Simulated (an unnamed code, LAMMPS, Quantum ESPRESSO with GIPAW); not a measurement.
# NMR parameters of a model of aluminosilicate glass, Si6Al4BaO19, part 2 of 3

LAMMPS, the unnamed code and Quantum ESPRESSO with GIPAW; PBE.

So far: A classical quench; DFT relaxation.

## (3) Electric field gradients

Quadrupolar couplings follow from the ground-state density, with its shape near the nuclei restored by PAW, so they come from a single point.

This step: DFT, PBE, plane waves, PAW, scalar-relativistic, field gradients; PAW set soft_1, on the relaxed atoms.

input.yaml

```yaml
crystal:
  lattice:
    - [7.33454628, -0.11462714, 0.26940152]
    - [-0.11462714, 7.71798241, -0.06401452]
    - [0.26940152, -0.06401452, 7.40823613]
  atoms:
    - { symbol: Si, position: [1.00591468, 0.31248145, 0.32856502] }
    - { symbol: Si, position: [0.90074639, 0.53495428, 0.79279936] }
[... 22 atom lines left out ...]
    - { symbol: O, position: [0.94576036, 0.98738603, 0.89768249] }
    - { symbol: O, position: [0.27251807, 0.8362322, 0.51367768] }
    - { symbol: O, position: [1.01090429, 0.24741554, 0.12147376] }
    - { symbol: O, position: [0.46563438, 0.36328765, 1.01560037] }
    - { symbol: O, position: [0.70293519, 0.89709472, 0.1647094] }
    - { symbol: O, position: [0.73042091, 0.59039247, 0.66500882] }
  symmetry: { detect: false }
kpoints:
  mp_grid: { grid: [2, 2, 2] }
scf:
  occupations: { method: fixed }
hamiltonian:
  xc: pbe
  pseudopotentials: { kind: paw, frozen_core: stored, paw: { folder: soft_1 } }
output:
  forces: true
  stress: true
  efg: { quadrupole_moments_barn: { Al: 0.1466, Ba: 0.236, O: -0.02558 } }
  write_density: true
  write_potential: true
  elf: true
  volumetric_format: npy
```

Run with:

```bash
> dft run input.yaml --threads 4 --pin off --max-ram 14336MiB --backend cpu --events-out ev --progress --plain --runs-dir out
```

Output:

```text
[... set-up, SCF cycles and energies left out ...]
--- PAW observables at the nuclei: V_zz in 10²¹ V/m², potentials from the cell's mean, atoms counted from 1 ---
  atom   1  Si V_zz =    -2.644649   η = 0.2295   by run symmetry: not_imposed
            electrostatic potential = -1354.727635 V   contact ρ = none
  atom   2  Si V_zz =    +2.097798   η = 0.7517   by run symmetry: not_imposed
            electrostatic potential = -1354.939161 V   contact ρ = none
  atom   3  Si V_zz =    -1.112720   η = 0.9978   by run symmetry: not_imposed
            electrostatic potential = -1354.185065 V   contact ρ = none
  atom   4  Si V_zz =    +2.137611   η = 0.9211   by run symmetry: not_imposed
            electrostatic potential = -1355.617715 V   contact ρ = none
  atom   5  Si V_zz =    +1.918183   η = 0.4748   by run symmetry: not_imposed
            electrostatic potential = -1354.994807 V   contact ρ = none
  atom   6  Si V_zz =    +2.816281   η = 0.9968   by run symmetry: not_imposed
            electrostatic potential = -1355.188705 V   contact ρ = none
  atom   7  Al V_zz =    +5.063751   η = 0.7225   by run symmetry: not_imposed   C_q = +17.9498 MHz
            electrostatic potential = -1225.866478 V   contact ρ = none
  atom   8  Al V_zz =    +1.749987   η = 0.8176   by run symmetry: not_imposed   C_q = +6.2033 MHz
            electrostatic potential = -1227.614775 V   contact ρ = none
  atom   9  Al V_zz =    +5.335305   η = 0.4843   by run symmetry: not_imposed   C_q = +18.9124 MHz
            electrostatic potential = -1226.078304 V   contact ρ = none
  atom  10  Al V_zz =    -1.680712   η = 0.6666   by run symmetry: not_imposed   C_q = -5.9577 MHz
            electrostatic potential = -1227.792201 V   contact ρ = none
  atom  11  Ba V_zz =   -13.155286   η = 0.6290   by run symmetry: not_imposed   C_q = -75.0700 MHz
            electrostatic potential = -9619.536984 V   contact ρ = none
  atom  12  O  V_zz =    +6.674938   η = 0.4201   by run symmetry: not_imposed   C_q = -4.1286 MHz
            electrostatic potential = -620.294118 V   contact ρ = none
  atom  13  O  V_zz =   +10.002455   η = 0.4607   by run symmetry: not_imposed   C_q = -6.1867 MHz
            electrostatic potential = -618.950850 V   contact ρ = none
  atom  14  O  V_zz =    -7.669186   η = 0.7579   by run symmetry: not_imposed   C_q = +4.7436 MHz
            electrostatic potential = -618.515374 V   contact ρ = none
  atom  15  O  V_zz =    +9.532236   η = 0.4884   by run symmetry: not_imposed   C_q = -5.8959 MHz
            electrostatic potential = -619.488215 V   contact ρ = none
  atom  16  O  V_zz =   +10.017276   η = 0.2272   by run symmetry: not_imposed   C_q = -6.1959 MHz
            electrostatic potential = -619.779620 V   contact ρ = none
  atom  17  O  V_zz =    +7.681656   η = 0.4195   by run symmetry: not_imposed   C_q = -4.7513 MHz
            electrostatic potential = -620.696348 V   contact ρ = none
  atom  18  O  V_zz =    -7.809072   η = 0.9731   by run symmetry: not_imposed   C_q = +4.8301 MHz
            electrostatic potential = -618.796793 V   contact ρ = none
  atom  19  O  V_zz =   +10.310832   η = 0.2223   by run symmetry: not_imposed   C_q = -6.3775 MHz
            electrostatic potential = -619.572043 V   contact ρ = none
  atom  20  O  V_zz =    +8.179904   η = 0.3906   by run symmetry: not_imposed   C_q = -5.0594 MHz
            electrostatic potential = -620.180467 V   contact ρ = none
  atom  21  O  V_zz =    -3.027856   η = 0.5881   by run symmetry: not_imposed   C_q = +1.8728 MHz
            electrostatic potential = -621.485170 V   contact ρ = none
  atom  22  O  V_zz =   +10.731740   η = 0.0705   by run symmetry: not_imposed   C_q = -6.6378 MHz
            electrostatic potential = -618.861183 V   contact ρ = none
  atom  23  O  V_zz =    +6.345494   η = 0.6927   by run symmetry: not_imposed   C_q = -3.9248 MHz
            electrostatic potential = -620.206162 V   contact ρ = none
  atom  24  O  V_zz =    +5.512283   η = 0.2849   by run symmetry: not_imposed   C_q = -3.4095 MHz
            electrostatic potential = -621.496864 V   contact ρ = none
  atom  25  O  V_zz =    +9.206415   η = 0.4751   by run symmetry: not_imposed   C_q = -5.6944 MHz
            electrostatic potential = -619.608521 V   contact ρ = none
  atom  26  O  V_zz =    -4.639576   η = 0.6361   by run symmetry: not_imposed   C_q = +2.8697 MHz
            electrostatic potential = -620.893347 V   contact ρ = none
  atom  27  O  V_zz =   +10.358015   η = 0.0338   by run symmetry: not_imposed   C_q = -6.4067 MHz
            electrostatic potential = -619.588857 V   contact ρ = none
  atom  28  O  V_zz =    +8.781511   η = 0.2261   by run symmetry: not_imposed   C_q = -5.4316 MHz
            electrostatic potential = -620.164193 V   contact ρ = none
  atom  29  O  V_zz =    +5.614987   η = 0.5597   by run symmetry: not_imposed   C_q = -3.4730 MHz
            electrostatic potential = -620.561459 V   contact ρ = none
  atom  30  O  V_zz =    +8.327241   η = 0.7252   by run symmetry: not_imposed   C_q = -5.1506 MHz
            electrostatic potential = -618.892788 V   contact ρ = none
--- Band table (eV; the first three rows and the last of 8) ---
[...]
```

It took 11 s on 4 threads of Arm Neoverse V2, shared host; peak memory 1.3 GiB.

The largest coupling is 75.1 MHz, on Ba11 (Ba[6]).

## (4) Ground state in pw.x

The magnetic response is built on the occupied wave functions of its own program, converged tightly since errors pass straight into the currents.

A patched development version of Quantum ESPRESSO. The PAW files were made with ld1.x from the pslibrary 1.0.0 recipes, with GIPAW reconstruction switched on.

scf.in

```
&control
  calculation = 'scf'
  prefix = 'x'
  outdir = './tmp/'
  pseudo_dir = './'
/
&system
  ibrav = 0
  nat = 30
  ntyp = 4
  ecutwfc = 50
  ecutrho = 330
  nbnd = 80
  nosym = .true.
/
&electrons
  conv_thr = 1.0d-09
  mixing_beta = 0.7
  electron_maxstep = 100
/
ATOMIC_SPECIES
  Si 28.085 Si.pbe-n-kjpaw_psl.1.0.0-gipaw.UPF
  Al 26.982 Al.pbe-n-kjpaw_psl.1.0.0-gipaw.UPF
  Ba 137.327 Ba.pbe-spn-kjpaw_psl.1.0.0-gipaw.UPF
  O 15.999 O.pbe-n-kjpaw_psl.1.0.0-gipaw.UPF
CELL_PARAMETERS angstrom
  7.33454628 -0.11462714 0.26940152
  -0.11462714 7.71798241 -0.06401452
  0.26940152 -0.06401452 7.40823613
ATOMIC_POSITIONS crystal
  Si 1.00591468 0.31248145 0.32856502
  Si 0.90074639 0.53495428 0.79279936
  Si 0.63471368 0.44662298 0.53121165
  Si 0.90019386 0.84931861 0.06823402
  Si 0.01017961 0.19159683 0.91028603
  Si 0.42992925 0.22975525 0.85257136
  Al 0.38391525 0.51591829 0.17025561
  Al 0.18463650 0.97918384 0.36057012
  Al 0.23875151 0.61643285 0.50546689
  Al 0.48406923 0.92289490 0.08338585
  Ba 0.62108504 0.95515472 0.51345898
  O 0.04766613 0.15282253 0.45445917
  O 0.53202460 0.29068370 0.65007947
  O 0.47696298 0.53956399 0.41845423
  O 0.86788796 0.32514807 0.82834168
  O 0.21361574 0.21845304 0.81351898
  O 0.03950226 0.85725642 0.22482167
  O 0.16365672 0.47714957 0.31831800
  O 0.88581171 0.65381579 0.97481903
  O 0.09688784 0.55413241 0.68580257
  O 0.38770742 0.06037825 0.25352457
  O 0.79609263 0.37596922 0.38855381
  O 0.50479139 0.03540770 0.87297248
  O 0.38784441 0.71573170 0.08219693
  O 0.94576036 0.98738603 0.89768249
  O 0.27251807 0.83623220 0.51367768
  O 1.01090429 0.24741554 0.12147376
  O 0.46563438 0.36328765 1.01560037
  O 0.70293519 0.89709472 0.16470940
  O 0.73042091 0.59039247 0.66500882
K_POINTS automatic
  2 2 2 1 1 1
```

Run with:

```bash
> mpirun -np 4 pw.x -nk 2 -in scf.in > scf.out
```

Output:

```text
[...]
as large as its charge; the limit is 4.5
     Functions over the limit replaced by smooth ones with the moment of the charge, as mend_augmentation asks: 4
     This moves results (see INPUT_PW). Waves and levels in the save fit builds from 8.0dev_s219 on

     bravais-lattice index     =            0
     lattice parameter (alat)  =      13.8713  a.u.
     unit-cell volume          =    2825.4001 (a.u.)^3
     number of atoms/cell      =           30
     number of atomic types    =            4
     number of electrons       =       160.00
     number of Kohn-Sham states=           80
     kinetic-energy cutoff     =      50.0000  Ry
     charge density cutoff     =     330.0000  Ry
     scf convergence threshold =      1.0E-09
     mixing beta               =       0.7000
     number of iterations used =            8  plain     mixing
     Exchange-correlation= SLA-PW-PBX-PBC
                           (   1   4   3   4   0   0   0)
[...]
Si                4.00    28.08500     Si( 1.00)
     Al                3.00    26.98200     Al( 1.00)
     Ba               10.00   137.32700     Ba( 1.00)
     O                 6.00    15.99900     O ( 1.00)

     No symmetry found
[...]
number of k points=     4
[...]
Dense  grid:   285967 G-vectors     FFT dimensions: (  81,  90,  81)

     Smooth grid:   134975 G-vectors     FFT dimensions: (  64,  72,  64)

     Check: negative core charge=   -0.000003

     Initial potential from superposition of free atoms

     starting charge     159.9705, renormalised to     160.0000
     Starting wfcs are  121 randomized atomic wfcs

     Self-consistent Calculation

     iteration #  1     ecut=    50.00 Ry     beta= 0.70
     Davidson diagonalization with overlap
     ethr =  1.00E-02,  avg # of iterations =  2.0

     total energy              =   -1662.92835167 Ry
     estimated scf accuracy    <       9.98116364 Ry

     iteration #  2     ecut=    50.00 Ry     beta= 0.70
     Davidson diagonalization with overlap
     ethr =  6.24E-03,  avg # of iterations =  6.2

     total energy              =   -1668.73015112 Ry
     estimated scf accuracy    <       4.22296186 Ry

     iteration #  3     ecut=    50.00 Ry     beta= 0.70
     Davidson diagonalization with overlap
     ethr =  2.64E-03,  avg # of iterations =  4.0

     total energy              =   -1668.93020504 Ry
     estimated scf accuracy    <       1.04473488 Ry

     iteration #  4     ecut=    50.00 Ry     beta= 0.70
     Davidson diagonalization with overlap
     ethr =  6.53E-04,  avg # of iterations =  5.2

     total energy              =   -1669.49431358 Ry
     estimated scf accuracy    <       0.11297480 Ry

     iteration #  5     ecut=    50.00 Ry     beta= 0.70
     Davidson diagonalization with overlap
     ethr =  7.06E-05,  avg # of iterations =  9.5

     total energy              =   -1669.54760010 Ry
     estimated scf accuracy    <       0.28612401 Ry

     iteration #  6     ecut=    50.00 Ry     beta= 0.70
     Davidson diagonalization with overlap
     ethr =  7.06E-05,  avg # of iterations =  5.0

     total energy              =   -1669.52068709 Ry
     estimated scf accuracy    <       0.08678378 Ry

[...]
total energy              =   -1669.57438010 Ry
[...]
iteration # 21     ecut=    50.00 Ry     beta= 0.70
     Davidson diagonalization with overlap
     ethr =  4.50E-11,  avg # of iterations =  3.5

     total energy              =   -1669.57438012 Ry
     estimated scf accuracy    <          5.2E-09 Ry

     iteration # 22     ecut=    50.00 Ry     beta= 0.70
     Davidson diagonalization with overlap
     ethr =  3.26E-12,  avg # of iterations =  8.0

     total energy              =   -1669.57438013 Ry
     estimated scf accuracy    <          1.3E-09 Ry

     iteration # 23     ecut=    50.00 Ry     beta= 0.70
     Davidson diagonalization with overlap
     ethr =  8.32E-13,  avg # of iterations =  5.5

     End of self-consistent calculation
     [one-electron energies left out]

!    total energy              =   -1669.57438013 Ry
     total all-electron energy =    -24557.404511 Ry
     estimated scf accuracy    <          5.7E-10 Ry

     The total energy is the sum of the following terms:
     one-electron contribution =    -355.48022735 Ry
     hartree contribution      =     269.34087506 Ry
     xc contribution           =    -212.78202243 Ry
     ewald contribution        =    -461.64288881 Ry
     one-center paw contrib.   =    -909.01011659 Ry

     convergence has been achieved in  23 iterations
[...]
JOB DONE.
```

## (5) Shieldings

A weak, long-wave magnetic field induces currents, and the field that they make at each nucleus is its shielding.

nmr.in

```
&inputgipaw
  job = 'nmr'
  prefix = 'x'
  tmp_dir = './tmp/'
  restart_mode = 'from_scratch'
  verbosity = 'low'
  q_gipaw = 0.01
  spline_ps = .true.
  conv_threshold = 1.0d-12
  use_nmr_macroscopic_shape = .false.
  pawproj(1) = .true.
  pawproj(2) = .true.
  pawproj(3) = .true.
  pawproj(4) = .true.
/
```

Run with:

```bash
> mpirun -np 4 gipaw.x -in nmr.in > nmr.out
```

Output:

```text
[banner, memory and clock lines left out]
[a note of our patched build left out]

     Parallelizing q-star over 1 images

     IMPORTANT: XC functional enforced from input :
     Exchange-correlation= PBE
                           (   1   4   3   4   0   0   0)
     Any further DFT definition will be discarded
     Please, verify this is what you really want

     In Ba.pbe-spn-kjpaw_psl.1.0.0-gipaw.UPF the largest augmentation function (projectors 4 and 5, L = 2) is 15.9 times
     as large as its charge; the limit is 4.5
     Functions over the limit replaced by smooth ones with the moment of the charge, as in the saved run: 4

     Check: negative core charge=   -0.000003
[...]
projs nearly linearly dependent: l=0  n1,n2= 1, 2  s=  0.99046270
[...]
alpha_pv=     51.4234 eV

     spline_ps is .false., expect some extrapolation errors

     q-space interpolation up to    60.00 Rydberg

     GIPAW job: nmr
     NMR macroscopic correction: no
[...]
Computing the magnetic susceptibility     isolve=0    ethr=  0.1000E-11
     Starting from scratch
     k-point #    1 of     4      pool #  1
[...]
End of magnetic susceptibility calculation

     f-sum rule (1st term):
          -153.9095          0.0009          0.0116
             0.0012       -153.9347         -0.0101
             0.0115         -0.0102       -153.9390

     f-sum rule (2nd term):
            -2.9413         -0.0017         -0.0087
            -0.0016         -2.9341          0.0101
            -0.0091          0.0099         -2.9278

     f-sum rule (should be  -156.8851):
          -156.8509         -0.0008          0.0030
            -0.0004       -156.8688          0.0001
             0.0024         -0.0003       -156.8669

[... susceptibilities left out ...]
     Contributions to the NMR chemical shifts: -------------------------------

     Macroscopic shape contribution in ppm:                    0.00
             0.0000          0.0000          0.0000
             0.0000          0.0000          0.0000
             0.0000          0.0000          0.0000

     Core contribution in ppm:

     Atom  1  Si  pos: (  1.012293  0.309982  0.365795)  core sigma:         837.79
     Atom  2  Si  pos: (  0.920773  0.541493  0.828521)  core sigma:         837.79
     Atom  3  Si  pos: (  0.646730  0.455053  0.555522)  core sigma:         837.79
     Atom  4  Si  pos: (  0.888719  0.878356  0.094496)  core sigma:         837.79
     Atom  5  Si  pos: (  0.040588  0.193355  0.917403)  core sigma:         837.79
     Atom  6  Si  pos: (  0.457290  0.227425  0.874227)  core sigma:         837.79
     Atom  7  Al  pos: (  0.381802  0.534978  0.181420)  core sigma:         766.76
     Atom  8  Al  pos: (  0.182432  1.023526  0.362140)  core sigma:         766.76
     Atom  9  Al  pos: (  0.247487  0.640006  0.513526)  core sigma:         766.76
     Atom 10  Al  pos: (  0.472333  0.962083  0.093874)  core sigma:         766.76
     Atom 11  Ba  pos: (  0.624520  0.990112  0.532670)  core sigma:        6129.78
     Atom 12  O   pos: (  0.061921  0.155976  0.459077)  core sigma:         271.07
     Atom 13  O   pos: (  0.550921  0.291659  0.673079)  core sigma:         271.07
     Atom 14  O   pos: (  0.483515  0.556222  0.435122)  core sigma:         271.07
     Atom 15  O   pos: (  0.892521  0.321097  0.865015)  core sigma:         271.07
     Atom 16  O   pos: (  0.239892  0.219260  0.826973)  core sigma:         271.07
[...]
Atom 30  O   pos: (  0.745027  0.603557  0.692814)  core sigma:         271.07

     Bare contribution in ppm:

     Atom  1  Si  pos: (  1.012293  0.309982  0.365795)  bare sigma:         -26.57
[...]
Atom  2  Si  pos: (  0.920773  0.541493  0.828521)  bare sigma:         -26.90
[...]
Atom  3  Si  pos: (  0.646730  0.455053  0.555522)  bare sigma:         -27.16
[...]
Atom  6  Si  pos: (  0.457290  0.227425  0.874227)  Total sigma:         420.80
[...]
Si      6    anisotropy:     63.96    eta:    0.8417
[...]
Atom  7  Al  pos: (  0.381802  0.534978  0.181420)  Total sigma:         501.57
[...]
Al      7    anisotropy:    111.65    eta:    0.6574
[...]
Atom  8  Al  pos: (  0.182432  1.023526  0.362140)  Total sigma:         485.14
[...]
Al      8    anisotropy:     18.52    eta:    0.8542
[...]
Atom  9  Al  pos: (  0.247487  0.640006  0.513526)  Total sigma:         490.12
[...]
Al      9    anisotropy:     82.69    eta:    0.6438
[...]
Atom 10  Al  pos: (  0.472333  0.962083  0.093874)  Total sigma:         484.33
[...]
Al     10    anisotropy:     39.27    eta:    0.9738
[...]
Atom 11  Ba  pos: (  0.624520  0.990112  0.532670)  Total sigma:        5332.20
[...]
Ba     11    anisotropy:    219.83    eta:    0.6934
[...]
Atom 12  O   pos: (  0.061921  0.155976  0.459077)  Total sigma:         196.11
[...]
O      12    anisotropy:     40.39    eta:    0.1924
[...]
Atom 13  O   pos: (  0.550921  0.291659  0.673079)  Total sigma:         178.98
[...]
O      13    anisotropy:     46.67    eta:    0.2448
[...]
Atom 14  O   pos: (  0.483515  0.556222  0.435122)  Total sigma:         192.34
[...]
O      14    anisotropy:     76.73    eta:    0.1248
[...]
Atom 15  O   pos: (  0.892521  0.321097  0.865015)  Total sigma:         188.70
[...]
O      15    anisotropy:     49.57    eta:    0.4022
[...]
Atom 16  O   pos: (  0.239892  0.219260  0.826973)  Total sigma:         189.53
[...]
O      16    anisotropy:     65.63    eta:    0.1233
[...]
Atom 17  O   pos: (  0.034335  0.898777  0.220874)  Total sigma:         200.67
[...]
O      17    anisotropy:     65.79    eta:    0.0378
[...]
Atom 18  O   pos: (  0.167758  0.496363  0.323106)  Total sigma:         189.65
[...]
O      18    anisotropy:     71.56    eta:    0.3143
[...]
Atom 19  O   pos: (  0.910674  0.665115  1.010638)  Total sigma:         210.48
[...]
O      19    anisotropy:     85.89    eta:    0.1189
[...]
Atom 20  O   pos: (  0.113327  0.575144  0.690865)  Total sigma:         207.75
[...]
O      20    anisotropy:     68.87    eta:    0.1313
[...]
Atom 21  O   pos: (  0.395761  0.055219  0.269571)  Total sigma:         164.55
[...]
O      21    anisotropy:     51.45    eta:    0.6259
[...]
Atom 22  O   pos: (  0.803848  0.379489  0.418084)  Total sigma:         205.02
[...]
O      22    anisotropy:     80.58    eta:    0.1048
[...]
Atom 23  O   pos: (  0.535876  0.021733  0.899259)  Total sigma:         186.07
[...]
O      23    anisotropy:    -46.09    eta:    0.6205
[...]
Atom 24  O   pos: (  0.379376  0.745776  0.090949)  Total sigma:         216.40
[...]
O      24    anisotropy:     43.63    eta:    0.5051
[...]
Atom 25  O   pos: (  0.962535  1.015580  0.932080)  Total sigma:         199.84
[...]
O      25    anisotropy:     67.43    eta:    0.1811
[...]
Atom 26  O   pos: (  0.278095  0.870513  0.521135)  Total sigma:         166.74
[...]
O      26    anisotropy:     48.94    eta:    0.3479
[...]
Atom 27  O   pos: (  1.010694  0.243297  0.157540)  Total sigma:         193.59
[...]
O      27    anisotropy:     74.58    eta:    0.0950
[...]
Atom 28  O   pos: (  0.496865  0.365847  1.038909)  Total sigma:         217.98
[...]
O      28    anisotropy:     78.38    eta:    0.3199
[...]
Atom 29  O   pos: (  0.694412  0.930829  0.184207)  Total sigma:         153.63
[...]
O      29    anisotropy:     62.52    eta:    0.7574
[...]
Atom 30  O   pos: (  0.745027  0.603557  0.692814)  Total sigma:         184.58
[...]
O      30    anisotropy:     44.44    eta:    0.6782
[...]
```

This build of gipaw.x prints that it isn't audited and that its numbers are no references by themselves.

The f-sum rule, a check on cutoff and mesh, is missed by at most 0.034 electrons on its diagonal, or 0.001 an atom.

(Continued in part 3 of 3.)

[Banner, clock, file and message-heading lines were taken out of the pw.x and gipaw.x logs.]

[Logs are printed without paths, hosts, clocks, repeated set-up lines and the standing remarks that a program may print on its own settings, such as how far it seeks lower states.]

[Hosts, paths, dates, database ids (printed as entryN), source tags and the programs' standing remarks are cut or masked in the printed files.]

[Where a shifted k mesh is named, it is that of the shielding runs; field gradients and relaxations by the unnamed code can have run on the unshifted mesh.]

[This study's Quantum ESPRESSO runs used a patched development version (8.0dev).]
